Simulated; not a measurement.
# MgSe (001) on Rh(100): work function and capacitance

Aim: how a film of MgSe (001) changes the work function of Rh(100), and how thick it looks to a field.

Program: an electronic-structure code. Level of theory: plane-wave DFT, PBE-D3(BJ), built-in PAW. Results are calculated unless marked as measured.

**1. The structure**

The cell holds 8 atoms: 8 Rh. Cell: a = 3.861 Å, b = 3.861 Å, c = 23.628 Å, α = 90.0°, β = 90.0°, γ = 90.0°. Vacuum lies along c.

**2. The bare metal**

The metal alone, strained to the film's lattice, gives the work function from which the change is counted. The dipole correction removes the false field that a one-sided slab makes across the periodic vacuum, so each face gets a flat vacuum level of its own.

Contents of input.yaml:

```yaml
crystal:
  lattice:
    - [3.86080303, 0.0, 0.0]
    - [0.0, 3.86080303, 0.0]
    - [0.0, 0.0, 23.628071636]
  atoms:
    - { symbol: Rh, position: [0.0, 0.5, 0.3809028574] }
    - { symbol: Rh, position: [0.5, 0.0, 0.3809028574] }
    - { symbol: Rh, position: [0.0, 0.0, 0.4603009525] }
    - { symbol: Rh, position: [0.5, 0.5, 0.4603009525] }
    - { symbol: Rh, position: [0.0, 0.5, 0.5396990475] }
    - { symbol: Rh, position: [0.5, 0.0, 0.5396990475] }
    - { symbol: Rh, position: [0.0, 0.0, 0.6190971426] }
    - { symbol: Rh, position: [0.5, 0.5, 0.6190971426] }
kpoints:
  mp_grid: { grid: [10, 10, 1] }
hamiltonian:
  xc: pbe
  dispersion: d3bj
scf:
  occupations: { method: fermi_dirac, width: 0.1 }
  convergence: { dr2_threshold: 1.0e-09 }
efield:
  axis: 3
  dipole_correction: true
  ramp_position: 0.97
  ramp_width: 0.06
relax:
  f_tol: 0.01
  max_steps: 90
  constraints: [{ sites: [0, 1, 2, 3] }]
output:
  write_potential: true
  write_density: true
  volumetric_format: npy
```

The run is started by

```console
$ dft run input.yaml --threads 4 --pin off --max-ram 12288MiB --backend cpu --events-out ev --progress --plain --runs-dir out
```

Numbers of over 12 decimals in the logs are rounded to 6 here.

Log:

```text
Engine: dft, aarch64-unknown-linux-gnu
Pseudopotentials: kind: paw
Pseudopotential: Rh, paw, valence charge 17, recommended cutoff 420 eV (normal), Rh.paw
Functional definition: PBE
  parameter kappa = 0.804
  parameter beta = 0.066725
  exchange = pbe_x(kappa = kappa, mu = beta*pi^2/3)
  correlation = pbe_c(beta = beta)
Crystal: 8 atoms, lattice volume = 352.195 Å³
Basis set: ecut = 420 eV, 6919 PW (Γ), exchange–correlation on 54×54×320 points (8 copies of the dense FFT grid, shifted against one another)
Bands: 82, of which v1, the nominal top of the filled ones, is band 68 counted from 1 (67 counted from 0)
Symmetry: 16 space group operations
k-points: 21 of 100
Non-local potential: Rh, projectors of the file, l = 0: 3, l = 1: 2, l = 2: 2, l = 3: 1
PAW form: soft (Blöchl's): semilocal exchange-correlation on the pseudo side does not see the compensation charge
PAW one-centre angular grid: Rh, 590 points (default); XC on 64 Gauss nodes
Initial density: superposition of atomic densities (neutral atoms: chi_scale 0, normalization atom), corrected by the library's trained network
Initial wavefunctions: pseudopotential atomic-orbital guess
Functional: x = pbe(κ = 0.804, μ = 0.219515), c = pbe(β = 0.066725)
SCF iter   1: F=—  HF=-51222.284295 eV  |F-HF|=—  |Δ(HF+E_count)|=         —  Δρ=4.59e-3  dr2=2.18e-1  ethr=1.77e-3  p=-0.000 e·Å  D=-7.56e-15 V/Å  ΔV_dip=0.00 eV  dr2_dipole=1.03e-7  V_vac-E_F(+/−)=4.76/4.76 eV  ⟨swp⟩=7.8  Hψ=7404  notcnv=0  defer=9
efield: sawtooth ramp at fractional position 0.9700 (set: `efield.ramp_position`, or a place that a band, a saddle search or an elastic batch's reference lends), width 0.0600; the density the first Hamiltonian is built on has a dipole p = -0.000 e·Å; the dipole correction subtracts the counter field D = -7.56e-15 V/Å, which shifts the + side's vacuum level by +0.00 eV against the − side's; the planar-averaged density in the ramp window peaks in size at 7.5e-6 e/Å³
preconditioner: auto → LDOS  [metal: Δε(μ)=0.016 eV  Ē_g=5.044 eV  σ=0.100 eV  W_gap=0.04  n_scr=80 (ndim 8)  ℏωp=16.8 eV  f_vac=0.615  D(μ)=15.57/eV (n_scr^D=140)  β→1.0]
SCF iter   2: F=—  HF=-51222.285537 eV  |F-HF|=—  |Δ(HF+E_count)|=   1.24e-3  Δρ=3.81e-3  dr2=4.88e-2  ethr=1.61e-4  p=-0.000 e·Å  D=-4.66e-5 V/Å  ΔV_dip=0.00 eV  dr2_dipole=7.02e-7  V_vac-E_F(+/−)=5.06/5.06 eV  ⟨swp⟩=2.4  Hψ=2947  notcnv=0  defer=24
SCF iter   3: F=—  HF=-51222.278676 eV  |F-HF|=—  |Δ(HF+E_count)|=   6.86e-3  Δρ=8.93e-4  dr2=1.01e-2  ethr=3.59e-5  p=0.000 e·Å  D=1.08e-5 V/Å  ΔV_dip=-0.00 eV  dr2_dipole=1.48e-12  V_vac-E_F(+/−)=5.01/5.01 eV  ⟨swp⟩=2.0  Hψ=2662  notcnv=0  defer=24
SCF iter   4: F=—  HF=-51222.278086 eV  |F-HF|=—  |Δ(HF+E_count)|=   5.90e-4  Δρ=4.20e-4  dr2=7.28e-4  ethr=7.39e-6  p=-0.000 e·Å  D=-5.90e-6 V/Å  ΔV_dip=0.00 eV  dr2_dipole=3.46e-11  V_vac-E_F(+/−)=5.04/5.04 eV  ⟨swp⟩=2.0  Hψ=2524  notcnv=0  defer=24
SCF iter   5: F=—  HF=-51222.278036 eV  |F-HF|=—  |Δ(HF+E_count)|=   5.04e-5  Δρ=8.15e-5  dr2=7.88e-5  ethr=5.35e-7  p=-0.000 e·Å  D=-6.55e-7 V/Å  ΔV_dip=0.00 eV  dr2_dipole=4.04e-9  V_vac-E_F(+/−)=5.05/5.05 eV  ⟨swp⟩=2.1  Hψ=2266  notcnv=0  defer=24
SCF iter   6: F=—  HF=-51222.278053 eV  |F-HF|=—  |Δ(HF+E_count)|=   1.67e-5  Δρ=2.18e-5  dr2=2.45e-6  ethr=5.80e-8  p=-0.000 e·Å  D=-1.45e-6 V/Å  ΔV_dip=0.00 eV  dr2_dipole=3.05e-11  V_vac-E_F(+/−)=5.06/5.06 eV  ⟨swp⟩=2.1  Hψ=2243  notcnv=0  defer=24
SCF iter   7: F=—  HF=-51222.277116 eV  |F-HF|=—  |Δ(HF+E_count)|=   9.36e-4  Δρ=9.25e-6  dr2=5.04e-7  ethr=1.80e-9  p=0.000 e·Å  D=7.40e-8 V/Å  ΔV_dip=-0.00 eV  dr2_dipole=1.01e-11  V_vac-E_F(+/−)=5.06/5.06 eV  ⟨swp⟩=2.5  Hψ=3066  notcnv=0  defer=24
SCF iter   8: F=—  HF=-51222.277117 eV  |F-HF|=—  |Δ(HF+E_count)|=   2.79e-7  Δρ=4.89e-6  dr2=6.33e-8  ethr=3.70e-10  p=-0.000 e·Å  D=-8.78e-7 V/Å  ΔV_dip=0.00 eV  dr2_dipole=2.33e-11  V_vac-E_F(+/−)=5.06/5.06 eV  ⟨swp⟩=2.1  Hψ=2513  notcnv=0  defer=24
SCF iter   9: F=—  HF=-51222.277117 eV  |F-HF|=—  |Δ(HF+E_count)|=   1.21e-7  Δρ=1.20e-6  dr2=4.10e-9  ethr=4.65e-11  p=0.000 e·Å  D=1.76e-7 V/Å  ΔV_dip=-0.00 eV  dr2_dipole=1.45e-12  V_vac-E_F(+/−)=5.06/5.06 eV  ⟨swp⟩=2.1  Hψ=2583  notcnv=0  defer=24
SCF iter  10: F=-51222.277117 eV  HF=-51222.277117 eV  |F-HF|=8.69e-9  |Δ(HF+E_count)|=   5.60e-8  Δρ=4.30e-7  dr2=6.84e-10  ethr=1.00e-12  p=-0.000 e·Å  D=-1.49e-7 V/Å  ΔV_dip=0.00 eV  dr2_dipole=6.60e-12  V_vac-E_F(+/−)=5.06/5.06 eV  ⟨swp⟩=9.1  Hψ=11521  notcnv=0
SCF 1 converged in 10 iterations: F = -51222.277117 eV  dr2 = 6.84e-10
  greatest PAW one-centre occupation: 1.000 electrons in one spin orbital (limit 2), on the Rh atom at site 3 (counted from 0), in its partial waves of l = 0
relax step   1: F+E_penalty+E_count = -51222.27711679 eV  Δ(F+E_penalty+E_count) = +0.000e0 eV  max|allowed force component| = 4.575e-1 eV/Å  Δτ_max = 0.0000 Å  (10 SCF iters, accepted)
Initial density: handed on by an earlier stage of this run
Initial wavefunctions: those handed on with the density
iter 1 solved again at ethr=1.31e-3 eV; its pass at ethr=3.10e-3 eV (dr2=1.78e0 eV) is discarded
SCF iter   1: F=—  HF=-51222.329061 eV  |F-HF|=—  |Δ(HF+E_count)|=         —  Δρ=9.01e-3  dr2=1.57e0  ethr=1.31e-3  p=-0.000 e·Å  D=-4.89e-7 V/Å  ΔV_dip=0.00 eV  dr2_dipole=4.36e-1  V_vac-E_F(+/−)=5.04/5.04 eV  ⟨swp⟩=1.0  Hψ=5727  notcnv=0  defer=27
efield: sawtooth ramp at fractional position 0.9700 (set: `efield.ramp_position`, or a place that a band, a saddle search or an elastic batch's reference lends), width 0.0600; the density the first Hamiltonian is built on has a dipole p = -0.000 e·Å; the dipole correction subtracts the counter field D = -4.89e-7 V/Å, which shifts the + side's vacuum level by +0.00 eV against the − side's; the planar-averaged density in the ramp window peaks in size at 1.2e-5 e/Å³
preconditioner: auto → LDOS  [metal: Δε(μ)=0.004 eV  Ē_g=5.174 eV  σ=0.100 eV  W_gap=0.01  n_scr=80 (ndim 8)  ℏωp=16.8 eV  f_vac=0.619  D(μ)=15.70/eV (n_scr^D=140)  β→1.0]
SCF iter   2: F=—  HF=-51222.308653 eV  |F-HF|=—  |Δ(HF+E_count)|=   2.04e-2  Δρ=3.69e-3  dr2=1.08e-1  ethr=1.16e-3  p=-0.002 e·Å  D=-1.19e-3 V/Å  ΔV_dip=0.03 eV  dr2_dipole=2.97e-2  V_vac-E_F(+/−)=5.10/5.07 eV  ⟨swp⟩=2.0  Hψ=1825  notcnv=0  defer=27
SCF iter   3: F=—  HF=-51222.300869 eV  |F-HF|=—  |Δ(HF+E_count)|=   7.78e-3  Δρ=1.96e-3  dr2=1.26e-2  ethr=7.95e-5  p=0.002 e·Å  D=1.22e-3 V/Å  ΔV_dip=-0.03 eV  dr2_dipole=9.35e-5  V_vac-E_F(+/−)=5.04/5.07 eV  ⟨swp⟩=2.0  Hψ=2823  notcnv=0  defer=27
[...]
SCF iter  11: F=-51222.298091 eV  HF=-51222.298091 eV  |F-HF|=6.91e-9  |Δ(HF+E_count)|=   2.31e-8  Δρ=1.76e-7  dr2=1.23e-10  ethr=1.00e-12  p=-0.001 e·Å  D=-4.03e-4 V/Å  ΔV_dip=0.01 eV  dr2_dipole=5.43e-12  V_vac-E_F(+/−)=5.08/5.07 eV  ⟨swp⟩=9.0  Hψ=10976  notcnv=0
SCF 2 converged in 11 iterations: F = -51222.298091 eV  dr2 = 1.23e-10
  greatest PAW one-centre occupation: 1.000 electrons in one spin orbital (limit 2), on the Rh atom at site 5 (counted from 0), in its partial waves of l = 0
relax step   2: F+E_penalty+E_count = -51222.29809083 eV  Δ(F+E_penalty+E_count) = -2.097e-2 eV  max|allowed force component| = 2.532e-1 eV/Å  Δτ_max = 0.0988 Å  (11 SCF iters, accepted)
SCF iter   1: F=—  HF=-51222.312178 eV  |F-HF|=—  |Δ(HF+E_count)|=         —  Δρ=3.60e-3  dr2=2.21e-1  ethr=2.26e-3  p=-0.001 e·Å  D=-4.02e-4 V/Å  ΔV_dip=0.01 eV  dr2_dipole=5.88e-2  V_vac-E_F(+/−)=5.09/5.08 eV  ⟨swp⟩=3.4  Hψ=2579  notcnv=0  defer=29
efield: sawtooth ramp at fractional position 0.9700 (set: `efield.ramp_position`, or a place that a band, a saddle search or an elastic batch's reference lends), width 0.0600; the density the first Hamiltonian is built on has a dipole p = -0.001 e·Å; the dipole correction subtracts the counter field D = -4.02e-4 V/Å, which shifts the + side's vacuum level by +0.01 eV against the − side's; the planar-averaged density in the ramp window peaks in size at 9.8e-6 e/Å³
preconditioner: auto → LDOS  [metal: Δε(μ)=0.018 eV  Ē_g=5.143 eV  σ=0.100 eV  W_gap=0.04  n_scr=80 (ndim 8)  ℏωp=16.8 eV  f_vac=0.617  D(μ)=15.58/eV (n_scr^D=140)  β→1.0]
SCF iter   2: F=—  HF=-51222.309617 eV  |F-HF|=—  |Δ(HF+E_count)|=   2.56e-3  Δρ=1.45e-3  dr2=2.11e-2  ethr=1.62e-4  p=0.001 e·Å  D=4.54e-4 V/Å  ΔV_dip=-0.01 eV  dr2_dipole=6.42e-3  V_vac-E_F(+/−)=5.06/5.07 eV  ⟨swp⟩=1.8  Hψ=2142  notcnv=0  defer=28
SCF iter   3: F=—  HF=-51222.308673 eV  |F-HF|=—  |Δ(HF+E_count)|=   9.43e-4  Δρ=9.54e-4  dr2=3.59e-3  ethr=1.55e-5  p=-0.002 e·Å  D=-9.25e-4 V/Å  ΔV_dip=0.02 eV  dr2_dipole=3.42e-4  V_vac-E_F(+/−)=5.09/5.07 eV  ⟨swp⟩=2.0  Hψ=2853  notcnv=0  defer=28
SCF iter   4: F=—  HF=-51222.308033 eV  |F-HF|=—  |Δ(HF+E_count)|=   6.40e-4  Δρ=1.46e-4  dr2=1.91e-4  ethr=2.64e-6  p=-0.001 e·Å  D=-3.10e-4 V/Å  ΔV_dip=0.01 eV  dr2_dipole=7.94e-6  V_vac-E_F(+/−)=5.08/5.07 eV  ⟨swp⟩=2.1  Hψ=2556  notcnv=0  defer=28
SCF iter   5: F=—  HF=-51222.308056 eV  |F-HF|=—  |Δ(HF+E_count)|=   2.26e-5  Δρ=8.08e-5  dr2=4.01e-5  ethr=1.40e-7  p=-0.001 e·Å  D=-2.84e-4 V/Å  ΔV_dip=0.01 eV  dr2_dipole=1.45e-6  V_vac-E_F(+/−)=5.08/5.07 eV  ⟨swp⟩=2.5  Hψ=2552  notcnv=0  defer=28
SCF iter   6: F=—  HF=-51222.308093 eV  |F-HF|=—  |Δ(HF+E_count)|=   3.71e-5  Δρ=3.02e-5  dr2=5.71e-6  ethr=2.95e-8  p=-0.001 e·Å  D=-2.63e-4 V/Å  ΔV_dip=0.01 eV  dr2_dipole=1.38e-7  V_vac-E_F(+/−)=5.08/5.07 eV  ⟨swp⟩=1.3  Hψ=1833  notcnv=0  defer=28
SCF iter   7: F=—  HF=-51222.307154 eV  |F-HF|=—  |Δ(HF+E_count)|=   9.39e-4  Δρ=9.20e-6  dr2=3.08e-7  ethr=4.20e-9  p=-0.000 e·Å  D=-2.38e-4 V/Å  ΔV_dip=0.01 eV  dr2_dipole=3.45e-11  V_vac-E_F(+/−)=5.08/5.07 eV  ⟨swp⟩=2.1  Hψ=2311  notcnv=0  defer=28
SCF iter   8: F=—  HF=-51222.307156 eV  |F-HF|=—  |Δ(HF+E_count)|=   1.50e-6  Δρ=2.86e-6  dr2=5.89e-8  ethr=2.26e-10  p=-0.000 e·Å  D=-2.33e-4 V/Å  ΔV_dip=0.01 eV  dr2_dipole=9.15e-9  V_vac-E_F(+/−)=5.08/5.07 eV  ⟨swp⟩=2.5  Hψ=2727  notcnv=0  defer=28
SCF iter   9: F=—  HF=-51222.307156 eV  |F-HF|=—  |Δ(HF+E_count)|=   2.63e-7  Δρ=9.59e-7  dr2=1.14e-8  ethr=4.33e-11  p=-0.000 e·Å  D=-2.33e-4 V/Å  ΔV_dip=0.01 eV  dr2_dipole=6.65e-11  V_vac-E_F(+/−)=5.08/5.07 eV  ⟨swp⟩=1.9  Hψ=2223  notcnv=0  defer=28
SCF iter  10: F=-51222.307156 eV  HF=-51222.307156 eV  |F-HF|=7.85e-9  |Δ(HF+E_count)|=   3.16e-8  Δρ=4.42e-7  dr2=8.37e-10  ethr=1.00e-12  p=-0.000 e·Å  D=-2.32e-4 V/Å  ΔV_dip=0.01 eV  dr2_dipole=4.62e-13  V_vac-E_F(+/−)=5.08/5.07 eV  ⟨swp⟩=7.4  Hψ=11812  notcnv=0
SCF 3 converged in 10 iterations: F = -51222.307156 eV  dr2 = 8.37e-10
relax step   3: F+E_penalty+E_count = -51222.30715587 eV  Δ(F+E_penalty+E_count) = -9.065e-3 eV  max|allowed force component| = 8.324e-3 eV/Å  Δτ_max = 0.0411 Å  (10 SCF iters, accepted)
NSCF: frozen V_eff on 21 k-points
the band table was solved once a step of the walk had ended and its energy, with any forces and stress, was formed, with the checks that follow a solve (8949 applications of the Hamiltonian). They found nothing against the state; the energy, forces and stress were not computed again (output.eigenvalues in the input reference)
WARN: The output density's exchange-correlation potential varies sharply where the density is thin. Do not read a vacuum level from v_tot or v_xc, or from such a field of the output density. On a cell that repeats whose density bears no net charge and no dipole along the vacuum's axis use v_es (v_loc + v_h of the components); under efield.dipole_correction with no amplitude use v_es + v_field, which holds any externa [...]
SCF converged after 10 iterations
Free energy (F): -51222.307156 eV
Harris-Foulkes:  -51222.307156 eV  (|F-HF|=7.85e-9)
Internal energy: -51221.799824 eV  (E = F + TS)
E sigma→0 (E₀):  -51222.053490 eV
Entropy (-TS):   -0.507332 eV (-63.417 meV/atom)
Fermi energy:    3.504295 eV
Dipole field:    D = -0.000233 V/Å  (p = -0.000454 e·Å, saw-weighted, corrected)
Work function:   Φ+ = 5.0758 eV   Φ− = 5.0703 eV
Levels:          The Fermi level and band energies are counted from a zero that moves with the ramp; work functions are not
--- Per-component energies (eV) ---
  E_band       = -3193.348160
  E_kinetic    = 4576.101081
  E_local      = -223914.173187  (includes V_loc(G=0)·N_el)
  E_nonlocal   = 2846.411999
  E_hartree    = 108844.310347
  E_xc         = -1766.281291
  E_vxc        = -2216.116244  (∫ρ·V_xc dr)
  E_paw        = -28698.706760  (= ΣΔE_a)
  E_vpaw       = -2174.192041  (= ΣTr[D̂ρ^β])
  E_aug_tail   = 0.006880  (compensation charges beyond the density's cutoff)
  E_efield     = 0.000000  (sawtooth field / dipole correction)
  E_vefield    = -0.000398  (∫n·V_field dr)
  E_ewald      = 86894.079917
  E_disp       = -3.548810  (pairwise vdW)
  E_smearing   = -0.507332  (= −TS)
  E_closure    = 0.000000  (closes the sum)
  Σ components = -51222.307156   (vs F -51222.307156, Δ=0.00e0)
--- Forces (eV/Å), atoms counted from 1 ---
  atom   1  Rh     0.00000000    -0.00000000     0.46430244
  atom   2  Rh     0.00000000    -0.00000000     0.46430244
  atom   3  Rh     0.00000000    -0.00000000    -0.46245753
  atom   4  Rh     0.00000000     0.00000000    -0.46245753
  atom   5  Rh     0.00000000     0.00000000    -0.00832442
  atom   6  Rh     0.00000000    -0.00000000    -0.00832442
  atom   7  Rh    -0.00000000     0.00000000     0.00648387
  atom   8  Rh    -0.00000000     0.00000000     0.00648387
  max |Σ_I F_I| component: 8.70e-6 eV/Å
--- Band table (eV; the first three rows and the last of 21) ---
  k-point 0: bands = [... 64 lower, 3.6300, 3.8100, 3.8108, 3.8944, 4.1114, 4.2528, 4.2528, 4.2644, ... 10 higher]
  k-point 1: bands = [... 64 lower, 3.5549, 3.6642, 3.7189, 3.7838, 4.0188, 4.0228, 4.0386, 4.1765, ... 10 higher]
  k-point 2: bands = [... 64 lower, 3.2832, 3.3639, 3.3717, 3.4672, 3.6984, 3.7314, 3.8183, 4.1206, ... 10 higher]
  k-point 20: bands = [... 64 lower, 3.2461, 3.2461, 3.2961, 3.2961, 4.0175, 4.0175, 4.0316, 4.0316, ... 10 higher]
--- Relaxed structure (3 steps of the walk, 3 accepted, 0 SCFs on fresh bases) ---
  F+E_penalty+E_count = -51222.30715587 eV   max|allowed force component| = 8.324e-3 eV/Å
  atoms:
    - { symbol: Rh, position: [0.0, 0.5, 0.380903] }
    - { symbol: Rh, position: [0.5, 0.0, 0.380903] }
    - { symbol: Rh, position: [0.0, 0.0, 0.460301] }
    - { symbol: Rh, position: [0.5, 0.5, 0.460301] }
    - { symbol: Rh, position: [0, 0.5, 0.540012] }
    - { symbol: Rh, position: [0.5, 0, 0.540012] }
    - { symbol: Rh, position: [0, 0, 0.616658] }
    - { symbol: Rh, position: [0.5, 0.5, 0.616658] }
```

Elapsed: 47 s, on 4 threads of Arm Neoverse V1, shared host; peak memory 1.1 GiB; 3.1 min of CPU time.

Relaxation path:

```csv
step,energy less that of the first step (eV),largest force component (eV/Å)
1,0.0000,0.4575
2,-0.0210,0.2532
3,-0.0300,0.0083
```

Forces are held to the 16 operations that the run works with; a distortion that breaks them can't arise in this run.

The atoms that moved most (Å):

```csv
atom,dx,dy,dz,length
Rh7,0.000,0.000,-0.058,0.058
Rh8,0.000,0.000,-0.058,0.058
Rh5,0.000,0.000,0.007,0.007
Rh6,0.000,0.000,0.007,0.007
```

Numbers from this step:

- energy at zero smearing: -51222.0535 eV
- work function, upper face: 5.076 eV
- dipole along the normal: -4.54e-4 e·Å

Running mean over 1.876 and then 2.73 Å of the planar mean; the ramp of the sawtooth is left out. The electron's electrostatic potential energy less the Fermi level by z:

```csv
z (Å),electron's electrostatic potential energy less the Fermi level (eV)
3.0,5.07
3.5,5.07
4.0,5.07
4.5,5.07
5.0,5.05
5.5,5.01
6.0,4.82
6.5,4.13
7.0,2.31
7.5,-0.475
8.0,-3.60
8.5,-6.73
9.0,-9.59
9.5,-11.6
10.0,-12.4
10.5,-12.7
11.0,-12.7
11.5,-12.8
12.0,-12.9
12.5,-13.0
13.0,-13.1
13.5,-12.9
14.0,-12.2
14.5,-10.3
15.0,-7.40
15.5,-4.14
16.0,-0.933
16.5,1.96
17.0,3.94
17.5,4.77
18.0,5.00
18.5,5.05
19.0,5.07
19.5,5.07
20.0,5.08
20.5,5.08
```

The relaxation took 3 steps and lowered the energy by 0.030 eV; the largest force on the free atoms ends at 0.0083 eV/Å.

The work function of the upper face is 5.08 eV.

(Part 1 of 5 ends here.)

[Logs are printed without paths, hosts, clocks, repeated set-up lines and the standing remarks that a program may print on its own settings, such as how far it seeks lower states.]

[Hosts, paths, dates, database ids (printed as entryN), source tags and the programs' standing remarks are cut or masked in the printed files.]

[Maps of the electrostatic potential energy from the program leave out the sawtooth potential of an applied field or a dipole correction, so their vacuum need not be flat; planar profiles and work functions include it.]
